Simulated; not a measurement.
**The 3-layer blue phosphorene (AB) under a gate**

Wanted: Fermi level and gate voltage of the 3-layer blue phosphorene (AB) as it is charged.

Method: plane-wave DFT, PBE-D3(BJ), built-in PAW.

## (1) The starting structure

The cell holds 6 atoms: 6 P. Its edges and angles: a = 3.280 Å, b = 3.280 Å, c = 51.220 Å, α = 90.0°, β = 90.0°, γ = 120.0°. Regions: layer 1: blue phosphorene, 2 atoms (2 P); layer 2: blue phosphorene, 2 atoms (2 P); layer 3: blue phosphorene, 2 atoms (2 P). Vacuum lies along c.

## (2) Relaxation

The starting cell is a guess, so the in-plane lattice and the atoms are relaxed first, with the slab cut off from its images along the normal.

File input.yaml:

```yaml
crystal:
  lattice:
    - [3.28, 0.0, 0.0]
    - [-1.64, 2.8405633244, 0.0]
    - [0.0, 0.0, 51.2200000002]
  atoms:
    - { symbol: P, position: [0.6666666667, 0.3333333333, 0.4012104647] }
    - { symbol: P, position: [0.3333333333, 0.6666666667, 0.4254197579] }
    - { symbol: P, position: [0.0, 0.0, 0.4878953534] }
    - { symbol: P, position: [0.6666666667, 0.3333333333, 0.5121046466] }
    - { symbol: P, position: [0.6666666667, 0.3333333333, 0.5745802421] }
    - { symbol: P, position: [0.3333333333, 0.6666666667, 0.5987895353] }
  periodic: [true, true, false]
kpoints:
  mp_grid: { grid: [12, 12, 1] }
hamiltonian:
  xc: pbe
  dispersion: d3bj
scf:
  occupations: { method: fermi_dirac, width: 0.05 }
  convergence: { dr2_threshold: 1.0e-09 }
relax:
  f_tol: 0.004
  max_steps: 90
  cell: {}
output:
  write_potential: true
  write_density: true
  volumetric_format: npy
```

On the command line:

```sh
> dft run input.yaml --threads 4 --pin off --max-ram 12288MiB --backend cpu --events-out ev --progress --plain --runs-dir out
```

Numbers of over 12 decimals in the logs are rounded to 6 here.

What it wrote:

```text
Warning: relax.cell: scf.convergence.dr2_threshold = 1e-9 eV is looser than the 1.48216071421e-10 eV advised for a relaxation that steers and ends on the stress (1e-10 eV for each atom of the cell: 6, times the square of relax.cell.stress_2d_tol = 0.05 N/m over 20.1 Å (the atoms' height at the walk's start and 5 Å past either face), 2.485e-2 GPa, over a crystal's default 0.05). What an SCF threshold leaves in a stress goes as its square root, and in the free energy as the threshold itself, and one threshold admits the most on a small cell: [figures from the program's tests cut] Set scf.convergence.dr2_threshold to 1.48216071421e-10 eV or tighter. [rest of the remark cut]
Engine: dft, aarch64-unknown-linux-gnu
Pseudopotentials: kind: paw
Pseudopotential: P, paw, valence charge 5, recommended cutoff 420 eV (normal), P.paw
Functional definition: PBE
  parameter kappa = 0.804
  parameter beta = 0.066725
  exchange = pbe_x(kappa = kappa, mu = beta*pi^2/3)
  correlation = pbe_c(beta = beta)
Crystal: 6 atoms, lattice volume = 477.219 Å³
Basis set: ecut = 420 eV, 9507 PW (Γ), exchange–correlation on 48×48×720 points (8 copies of the dense FFT grid, shifted against one another)
Bands: 21, of which v1, the nominal top of the filled ones, is band 15 counted from 1 (14 counted from 0)
Symmetry: 6 space group operations
Space group: P3m1 (ITA 156), of the structure as read, at distance tolerance 7.8e-5 Å
k-points: 19 of 144 (time reversal used)
Non-local potential: P, projectors of the file, l = 0: 2, l = 1: 2, l = 2: 2
PAW form: soft (Blöchl's): semilocal exchange-correlation on the pseudo side does not see the compensation charge
PAW one-centre angular grid: P, 110 points (default); XC on 64 Gauss nodes
Initial density: superposition of atomic densities (neutral atoms: chi_scale 0, normalization atom), corrected by the library's trained network
Initial wavefunctions: pseudopotential atomic-orbital guess
Functional: x = pbe(κ = 0.804, μ = 0.219515), c = pbe(β = 0.066725)
SCF iter   1: F=—  HF=-4535.399099 eV  |F-HF|=—  |Δ(HF+E_count)|=         —  Δρ=1.28e-3  dr2=3.57e-2  ethr=1.77e-3  ⟨swp⟩=13.4  Hψ=3813  notcnv=0
preconditioner: auto → LDOS  [insulator: Δε(μ)=0.404 eV  Ē_g=8.744 eV  σ=0.050 eV  W_gap=0.96  n_scr=28 (ndim 8)  ℏωp=9.3 eV  f_vac=0.717  D(μ)=0.12/eV (n_scr^D=2)  ε∞_Penn≈2.1  β→1.0]
SCF iter   2: F=—  HF=-4535.407403 eV  |F-HF|=—  |Δ(HF+E_count)|=   8.30e-3  Δρ=1.39e-3  dr2=8.81e-2  ethr=1.19e-4  ⟨swp⟩=4.6  Hψ=1183  notcnv=0  defer=9
SCF iter   3: F=—  HF=-4535.398113 eV  |F-HF|=—  |Δ(HF+E_count)|=   9.29e-3  Δρ=7.49e-4  dr2=1.88e-2  ethr=1.19e-4  ⟨swp⟩=3.8  Hψ=869  notcnv=0  defer=9
SCF iter   4: F=—  HF=-4535.395697 eV  |F-HF|=—  |Δ(HF+E_count)|=   2.42e-3  Δρ=1.64e-4  dr2=1.06e-3  ethr=6.27e-5  ⟨swp⟩=2.3  Hψ=569  notcnv=0  defer=9
SCF iter   5: F=—  HF=-4535.395609 eV  |F-HF|=—  |Δ(HF+E_count)|=   8.75e-5  Δρ=5.88e-5  dr2=1.50e-4  ethr=3.54e-6  ⟨swp⟩=2.9  Hψ=752  notcnv=0  defer=9
SCF iter   6: F=—  HF=-4535.395595 eV  |F-HF|=—  |Δ(HF+E_count)|=   1.45e-5  Δρ=1.64e-5  dr2=1.41e-5  ethr=5.01e-7  ⟨swp⟩=2.6  Hψ=629  notcnv=0  defer=9
SCF iter   7: F=—  HF=-4535.395592 eV  |F-HF|=—  |Δ(HF+E_count)|=   2.87e-6  Δρ=7.55e-6  dr2=1.90e-6  ethr=4.70e-8  ⟨swp⟩=2.7  Hψ=686  notcnv=0  defer=9
SCF iter   8: F=—  HF=-4535.395541 eV  |F-HF|=—  |Δ(HF+E_count)|=   5.06e-5  Δρ=3.46e-6  dr2=1.22e-6  ethr=6.34e-9  ⟨swp⟩=3.0  Hψ=717  notcnv=0  defer=7
SCF iter   9: F=—  HF=-4535.395541 eV  |F-HF|=—  |Δ(HF+E_count)|=   9.79e-8  Δρ=1.18e-6  dr2=9.50e-8  ethr=4.07e-9  ⟨swp⟩=2.1  Hψ=457  notcnv=0  defer=7
SCF iter  10: F=—  HF=-4535.395541 eV  |F-HF|=—  |Δ(HF+E_count)|=   3.00e-9  Δρ=6.62e-7  dr2=6.05e-9  ethr=3.17e-10  ⟨swp⟩=2.8  Hψ=686  notcnv=0  defer=7
SCF iter  11: F=-4535.395541 eV  HF=-4535.395541 eV  |F-HF|=2.64e-11  |Δ(HF+E_count)|=   2.62e-9  Δρ=1.95e-7  dr2=7.89e-10  ethr=3.33e-12  ⟨swp⟩=9.5  Hψ=3578  notcnv=0
SCF 1 converged in 11 iterations: F = -4535.395541 eV  dr2 = 7.89e-10
  greatest PAW one-centre occupation: 0.821 electrons in one spin orbital (limit 2), on the P atom at site 4 (counted from 0), in its partial waves of l = 0
relax step   1: F+E_penalty+E_count = -4535.39554133 eV  Δ(F+E_penalty+E_count) = +0.000e0 eV  max|allowed force component| = 3.995e-1 eV/Å  Δτ_max = 0.0000 Å  P = -1.787 N/m  Ω = 477.219 Å³  fix = [c, alpha, beta]  reactions: c -0.000 N/m  (11 SCF iters, accepted)
Crystal: 6 atoms, lattice volume = 473.618 Å³
Basis set: ecut = 420 eV, 9447 PW (Γ), exchange–correlation on 48×48×720 points (8 copies of the dense FFT grid, shifted against one another)
Initial density: handed on by an earlier stage of this run
Initial wavefunctions: those handed on with the density
iter 1 solved again at ethr=3.30e-4 eV; its pass at ethr=3.10e-3 eV (dr2=9.90e-2 eV) is discarded
SCF iter   1: F=—  HF=-4535.488446 eV  |F-HF|=—  |Δ(HF+E_count)|=         —  Δρ=6.23e-3  dr2=1.00e-1  ethr=3.30e-4  ⟨swp⟩=2.4  Hψ=4291  notcnv=0  defer=1
preconditioner: auto → Resta (q_TF=auto, 1.723 Å⁻¹)  ε∞=2.1  [insulator: Δε(μ)=0.580 eV  Ē_g=8.792 eV  σ=0.050 eV  W_gap=0.99  n_scr=28 (ndim 8)  ℏωp=9.3 eV  f_vac=0.710  D(μ)=0.02/eV (n_scr^D=0)  ε∞_Penn≈2.1  vacuum switching on, ρ_ref=5.6e-3 e/Å³]
SCF iter   2: F=—  HF=-4535.485428 eV  |F-HF|=—  |Δ(HF+E_count)|=   3.02e-3  Δρ=3.17e-3  dr2=3.17e-2  ethr=3.30e-4  ⟨swp⟩=2.6  Hψ=620  notcnv=0  defer=3
SCF iter   3: F=—  HF=-4535.491322 eV  |F-HF|=—  |Δ(HF+E_count)|=   5.89e-3  Δρ=1.50e-3  dr2=5.16e-2  ethr=1.06e-4  ⟨swp⟩=4.0  Hψ=859  notcnv=0  defer=3
SCF iter   4: F=—  HF=-4535.486362 eV  |F-HF|=—  |Δ(HF+E_count)|=   4.96e-3  Δρ=2.86e-4  dr2=2.53e-3  ethr=1.06e-4  ⟨swp⟩=3.0  Hψ=733  notcnv=0  defer=2
SCF iter   5: F=—  HF=-4535.486162 eV  |F-HF|=—  |Δ(HF+E_count)|=   2.00e-4  Δρ=1.86e-4  dr2=3.63e-4  ethr=8.43e-6  ⟨swp⟩=2.7  Hψ=783  notcnv=0  defer=4
SCF iter   6: F=—  HF=-4535.486194 eV  |F-HF|=—  |Δ(HF+E_count)|=   3.24e-5  Δρ=7.09e-5  dr2=9.13e-5  ethr=1.21e-6  ⟨swp⟩=2.8  Hψ=786  notcnv=0  defer=1
SCF iter   7: F=—  HF=-4535.486184 eV  |F-HF|=—  |Δ(HF+E_count)|=   1.03e-5  Δρ=3.91e-5  dr2=2.41e-5  ethr=3.04e-7  ⟨swp⟩=2.4  Hψ=604  notcnv=0  defer=1
SCF iter   8: F=—  HF=-4535.486182 eV  |F-HF|=—  |Δ(HF+E_count)|=   2.61e-6  Δρ=1.22e-5  dr2=1.24e-6  ethr=8.02e-8  ⟨swp⟩=2.6  Hψ=670  notcnv=0  defer=1
SCF iter   9: F=—  HF=-4535.486137 eV  |F-HF|=—  |Δ(HF+E_count)|=   4.50e-5  Δρ=2.95e-6  dr2=5.02e-8  ethr=4.12e-9  ⟨swp⟩=3.1  Hψ=804  notcnv=0  defer=1
SCF iter  10: F=—  HF=-4535.486137 eV  |F-HF|=—  |Δ(HF+E_count)|=   1.06e-7  Δρ=7.31e-7  dr2=3.62e-9  ethr=1.67e-10  ⟨swp⟩=3.3  Hψ=876  notcnv=0  defer=1
[...]
SCF iter   5: F=—  HF=-4535.498764 eV  |F-HF|=—  |Δ(HF+E_count)|=   6.19e-5  Δρ=1.23e-4  dr2=7.25e-4  ethr=1.05e-6  ⟨swp⟩=3.2  Hψ=835  notcnv=0  defer=2
SCF iter   6: F=—  HF=-4535.498688 eV  |F-HF|=—  |Δ(HF+E_count)|=   7.60e-5  Δρ=2.13e-5  dr2=1.05e-5  ethr=1.05e-6  ⟨swp⟩=2.3  Hψ=590  notcnv=0
SCF iter   7: F=—  HF=-4535.498688 eV  |F-HF|=—  |Δ(HF+E_count)|=   3.66e-7  Δρ=1.58e-5  dr2=8.05e-6  ethr=3.51e-8  ⟨swp⟩=2.9  Hψ=829  notcnv=0
SCF iter   8: F=—  HF=-4535.498687 eV  |F-HF|=—  |Δ(HF+E_count)|=   1.24e-6  Δρ=6.22e-6  dr2=1.87e-7  ethr=2.68e-8  ⟨swp⟩=2.4  Hψ=542  notcnv=0
SCF iter   9: F=—  HF=-4535.498643 eV  |F-HF|=—  |Δ(HF+E_count)|=   4.41e-5  Δρ=2.12e-6  dr2=5.53e-8  ethr=6.23e-10  ⟨swp⟩=3.2  Hψ=893  notcnv=0
SCF iter  10: F=—  HF=-4535.498643 eV  |F-HF|=—  |Δ(HF+E_count)|=   1.93e-9  Δρ=4.85e-7  dr2=2.55e-9  ethr=1.84e-10  ⟨swp⟩=2.8  Hψ=772  notcnv=0
SCF iter  11: F=-4535.498643 eV  HF=-4535.498643 eV  |F-HF|=2.91e-11  |Δ(HF+E_count)|=   1.12e-9  Δρ=8.37e-8  dr2=5.13e-11  ethr=3.33e-12  ⟨swp⟩=11.9  Hψ=3279  notcnv=0
SCF 3 converged in 11 iterations: F = -4535.498643 eV  dr2 = 5.13e-11
relax step   3: F+E_penalty+E_count = -4535.49864302 eV  Δ(F+E_penalty+E_count) = -1.251e-2 eV  max|allowed force component| = 1.490e-1 eV/Å  Δτ_max = 0.1428 Å  P = +0.265 N/m  Ω = 469.859 Å³  energy of the carried Pulay correction = +2.408e-4 eV  fix = [c, alpha, beta]  reactions: c +0.000 N/m  (11 SCF iters, accepted)
[...]
relax step   4: F+E_penalty+E_count = -4535.50640235 eV  Δ(F+E_penalty+E_count) = -7.759e-3 eV  max|allowed force component| = 1.146e-1 eV/Å  Δτ_max = 0.1958 Å  P = -0.357 N/m  Ω = 471.435 Å³  energy of the carried Pulay correction = +1.889e-4 eV  fix = [c, alpha, beta]  reactions: c -0.000 N/m  (11 SCF iters, accepted)
[...]
relax step   5: F+E_penalty+E_count = -4535.50786667 eV  Δ(F+E_penalty+E_count) = -1.464e-3 eV  max|allowed force component| = 1.006e-2 eV/Å  Δτ_max = 0.0225 Å  P = +0.052 N/m  Ω = 469.283 Å³  energy of the carried Pulay correction = +2.597e-4 eV  fix = [c, alpha, beta]  reactions: c +0.000 N/m  (10 SCF iters, accepted)
[...]
relax step   6: F+E_penalty+E_count = -4535.50789213 eV  Δ(F+E_penalty+E_count) = -2.546e-5 eV  max|allowed force component| = 1.985e-3 eV/Å  Δτ_max = 0.0068 Å  P = +0.007 N/m  Ω = 469.509 Å³  energy of the carried Pulay correction = +2.523e-4 eV  fix = [c, alpha, beta]  reactions: c +0.000 N/m  (9 SCF iters, accepted)
Initial wavefunctions: pseudopotential atomic-orbital guess (no wavefunctions were taken with the density)
iter 1 solved again at ethr=1.72e-7 eV; its pass at ethr=3.10e-3 eV (dr2=5.16e-5 eV) is discarded
SCF iter   1: F=—  HF=-4535.507729 eV  |F-HF|=—  |Δ(HF+E_count)|=         —  Δρ=5.83e-6  dr2=1.53e-8  ethr=1.72e-7  ⟨swp⟩=5.8  Hψ=5837  notcnv=0
eigensolver tolerance schedule: the retry pair's looser diagonalisation over-reported the residual by 3376.57 of it (diagonalisation noise at 0.23 of the residual, at the tolerance the schedule requests for it); recorded, not acted on — ethr = c·dr2/N_el stays at c = 1.0e-1
SCF iter   2: F=—  HF=-4535.507681 eV  |F-HF|=—  |Δ(HF+E_count)|=   4.75e-5  Δρ=2.95e-6  dr2=3.81e-9  ethr=5.09e-11  ⟨swp⟩=5.1  Hψ=1383  notcnv=0
SCF iter   3: F=—  HF=-4535.507682 eV  |F-HF|=—  |Δ(HF+E_count)|=   4.32e-8  Δρ=4.64e-7  dr2=3.75e-9  ethr=3.33e-12  ⟨swp⟩=15.9  Hψ=3802  notcnv=0
SCF iter   4: F=-4535.507682 eV  HF=-4535.507682 eV  |F-HF|=4.75e-10  |Δ(HF+E_count)|=  1.33e-10  Δρ=1.92e-7  dr2=6.02e-10  ethr=3.33e-12  ⟨swp⟩=8.4  Hψ=2805  notcnv=0
SCF 7 converged in 4 iterations: F = -4535.507682 eV  dr2 = 6.02e-10
relax step   7: F+E_penalty+E_count = -4535.50768152 eV  Δ(F+E_penalty+E_count) = +2.106e-4 eV  max|allowed force component| = 1.941e-3 eV/Å  Δτ_max = 0.0000 Å  P = -0.000 N/m  Ω = 469.509 Å³  fix = [c, alpha, beta]  reactions: c -0.000 N/m  stress off target by 4.79e-4 N/m on what of the cell is left free  SCF on the basis re-selected at this cell (its energy is not comparable with the rows above)  (4 SCF iters)
basis re-selected at this cell: Δ(F+E_penalty+E_count) = +2.106e-4 eV, ΔP = -0.008 N/m vs the last step (what re-selecting the basis moved, of the pressure what is left beyond the Pulay correction that the steps carried, after the strain that the cell walked since its last selection, with what the two solves' SCF thresholds leave and, on support functions, any second-order correction that the steps lacked; it is no m [...]
WARN: The output density's exchange-correlation potential varies sharply where the density is thin. Do not read a vacuum level from v_tot or v_xc, or from such a field of the output density. On a cell that repeats whose density bears no net charge and no dipole along the vacuum's axis use v_es (v_loc + v_h of the components); under efield.dipole_correction with no amplitude use v_es + v_field, which holds any externa [...]
SCF converged after 4 iterations
Free energy (F): -4535.507682 eV
Harris-Foulkes:  -4535.507682 eV  (|F-HF|=4.75e-10)
Internal energy: -4535.507673 eV  (E = F + TS)
E sigma→0 (E₀):  -4535.507677 eV
Entropy (-TS):   -0.000009 eV (-0.001 meV/atom)
Fermi energy:    -4.956556 eV
--- Per-component energies (eV) ---
  E_band       = -342.719735
  E_kinetic    = 418.468668
  E_local      = -73057.007426  (includes V_loc(G=0)·N_el)
  E_nonlocal   = 204.238276
  E_hartree    = 36249.116928
  E_xc         = -366.607696
  E_vxc        = -361.374280  (∫ρ·V_xc dr)
  E_paw        = -3416.091791  (= ΣΔE_a)
  E_vpaw       = -45.277312  (= ΣTr[D̂ρ^β])
  E_aug_tail   = 0.000020  (compensation charges beyond the density's cutoff)
  E_ewald      = 35434.018160
  E_disp       = -1.642811  (pairwise vdW)
  E_smearing   = -0.000009  (= −TS)
  E_closure    = 0.000000  (closes the sum)
  Σ components = -4535.507682   (vs F -4535.507682, Δ=0.00e0)
--- Forces (eV/Å), atoms counted from 1 ---
  atom   1  P      0.00000000     0.00000000    -0.00101813
  atom   2  P      0.00000000     0.00000000     0.00154907
  atom   3  P      0.00000000     0.00000000    -0.00006226
  atom   4  P      0.00000000     0.00000000    -0.00194003
  atom   5  P      0.00000000     0.00000000     0.00182315
  atom   6  P      0.00000000     0.00000000    -0.00034854
  max |Σ_I F_I| component: 3.25e-6 eV/Å
--- 2D stress c σ (N/m, compression-positive) ---
       -0.000479       0.000000      -0.000000
       -0.000000      -0.000479      -0.000000
       -0.000000      -0.000000      -0.000000
  P = ½ c Tr σ = -0.0005 N/m
--- Band table (eV; the first three rows and the last of 19) ---
  k-point 0: bands = [... 11 lower, -6.2330, -6.2144, -6.2144, -5.6018, -2.2558, -2.2558, -2.2285, -2.1890, ... 2 higher]
  k-point 1: bands = [... 11 lower, -6.5069, -6.4827, -6.4707, -5.5566, -2.5597, -2.4950, -2.4575, -1.9342, ... 2 higher]
  k-point 2: bands = [... 11 lower, -7.0303, -7.0211, -6.3764, -5.4935, -3.2387, -3.1764, -3.1393, -1.3089, ... 2 higher]
  k-point 18: bands = [... 11 lower, -8.0091, -7.9437, -7.9254, -7.6654, -4.1092, -4.0969, -4.0392, -1.4295, ... 2 higher]
  the weakly bound empty levels are not read free of the cell's end (no_gap_told)
--- Relaxed structure (6 steps of the walk, 6 accepted, 1 SCFs on fresh bases) ---
  F+E_penalty+E_count = -4535.50768152 eV   max|allowed force component| = 1.941e-3 eV/Å   (the final SCF, on the basis selected at the relaxed cell)
  cell:  # Å, volume = 469.5091 Å³
    - [3.253396, 0, 0]
    - [-1.626698, 2.817524, 0]
    - [0, 0, 51.2200000002]
  atoms:
    - { symbol: P, position: [0.666667, 0.333333, 0.395297] }
    - { symbol: P, position: [0.333333, 0.666667, 0.419578] }
    - { symbol: P, position: [-3.162827199521151e-17, -1.850371707681667e-17, 0.484420] }
    - { symbol: P, position: [0.666667, 0.333333, 0.508701] }
    - { symbol: P, position: [0.666667, 0.333333, 0.583841] }
    - { symbol: P, position: [0.333333, 0.666667, 0.608163] }
```

Elapsed: 35 s, on 4 threads of Arm Neoverse V2, shared host; peak memory 0.76 GiB.

The steps of the relaxation:

```csv
step,energy less that of the first step (eV),largest force component (eV/Å),volume (Å³)
1,0.0000,0.3995,477.22
2,-0.0906,0.1550,473.62
3,-0.1031,0.1490,469.86
4,-0.1109,0.1146,471.44
5,-0.1123,0.0101,469.28
6,-0.1124,0.0020,469.51
7*,-0.1121,0.0019,469.51
```

Relaxation steps marked * repeat the geometry before them on a plane-wave basis chosen anew for their cell, so energy and pressure can jump there.

The run keeps the 6 symmetry operations that it works with, so distortions that break them were not tested.

```csv
cell as run,before,after,change
a (Å),3.280,3.253,-0.8 %
b (Å),3.280,3.253,-0.8 %
```

The atoms that moved most (Å, along periodic axes as changes of fractional coordinates times the final cell, across vacuum about the mean position):

```csv
atom,dx,dy,dz,length
P6,0.000,0.000,0.480,0.480
P5,0.000,0.000,0.474,0.474
P1,0.000,0.000,-0.303,0.303
P2,0.000,0.000,-0.299,0.299
P3,0.000,0.000,-0.178,0.178
P4,0.000,0.000,-0.174,0.174
```

Final coordinates:

```cif
data_structure
_symmetry_space_group_name_H-M 'P 1'
_symmetry_Int_Tables_number 1
_cell_length_a 3.2534
_cell_length_b 3.2534
_cell_length_c 51.2200
_cell_angle_alpha 90.000
_cell_angle_beta 90.000
_cell_angle_gamma 120.000
_cell_volume 469.51
loop_
_atom_site_label
_atom_site_type_symbol
_atom_site_fract_x
_atom_site_fract_y
_atom_site_fract_z
_atom_site_occupancy
P1 P 0.66667 0.33333 0.39530 1
P2 P 0.33333 0.66667 0.41958 1
P3 P 0.00000 0.00000 0.48442 1
P4 P 0.66667 0.33333 0.50870 1
P5 P 0.66667 0.33333 0.58384 1
P6 P 0.33333 0.66667 0.60816 1
```

The lattice constant a goes from 3.280 to 3.253 Å.

(Continued in part 2 of 3.)

[Logs are printed without paths, hosts, clocks, repeated set-up lines and the standing remarks that a program may print on its own settings, such as how far it seeks lower states.]

[Hosts, paths, dates, database ids (printed as entryN), source tags and the programs' standing remarks are cut or masked in the printed files.]

[Maps of the electrostatic potential energy from the program leave out the sawtooth potential of an applied field or a dipole correction, so their vacuum need not be flat; planar profiles and work functions include it.]
